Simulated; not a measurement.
Rows from a G0W0 calculation on WSe2 (layered bulk) (P6_3/mmc) (G0W0 on PBEsol, plane waves, PAW; PAW set soft_1; 9×9×2 mesh, 468 empty bands, screening to 150 eV, PAW set soft_1 files), in eV. Spin-orbit coupling is left out.

| row | k | band | start | Σx | Σc at the solution | Vxc |
| --- | --- | --- | --- | --- | --- | --- |
| A | Γ | v1 | 13.984 | -19.475 | 0.248 | -19.102 |
| B | (0.111, 0.222, 0.000) | c1 | 14.809 | -13.550 | -3.675 | -17.407 |
| C | (0.111, 0.222, 0.000) | v1 | 12.739 | -19.361 | 1.102 | -18.041 |
| D | Γ | c1 | 16.645 | -14.011 | -4.216 | -18.448 |
| E | (0.111, 0.222, 0.000) | c2 | 15.890 | -14.354 | -4.283 | -18.868 |
| F | Γ | v2 | 13.201 | -18.344 | 1.384 | -16.493 |

Q: Work out each quasiparticle level and how far it moved.

The quasiparticle equation reads E = start + Σx + Σc(E) − Vxc.

| row | E (eV) | shift (eV) |
| --- | --- | --- |
| A | 13.858 | −0.126 |
| B | 14.992 | +0.184 |
| C | 12.521 | −0.217 |
| D | 16.866 | +0.221 |
| E | 16.121 | +0.231 |
| F | 12.734 | −0.466 |

The gap over the computed points goes from 0.83 eV to 1.13 eV.

Limits: not at the basis limit; no spin-orbit coupling.

Cost of the run (G0W0, PBEsol, WSe2, 6 atoms, k-mesh 9×9×2, cutoff 420 eV, 468 empty bands, screening cutoff 150 eV, contour deformation): 2.2 min of wall time on 1 × NVIDIA H100 80GB HBM3 (shared by up to 6 runs) with 3 threads of AMD EPYC 7R13 (Zen 3), shared host.

[Runs of the session that timed out or met a known fault of the program may be left out.]

[Cells called generated may have been cut or substituted from an entry of the Crystallography Open Database or the Materials Project.]

[Hosts, paths, dates, database ids (printed as entryN), source tags and the programs' standing remarks are cut or masked in the printed files.]
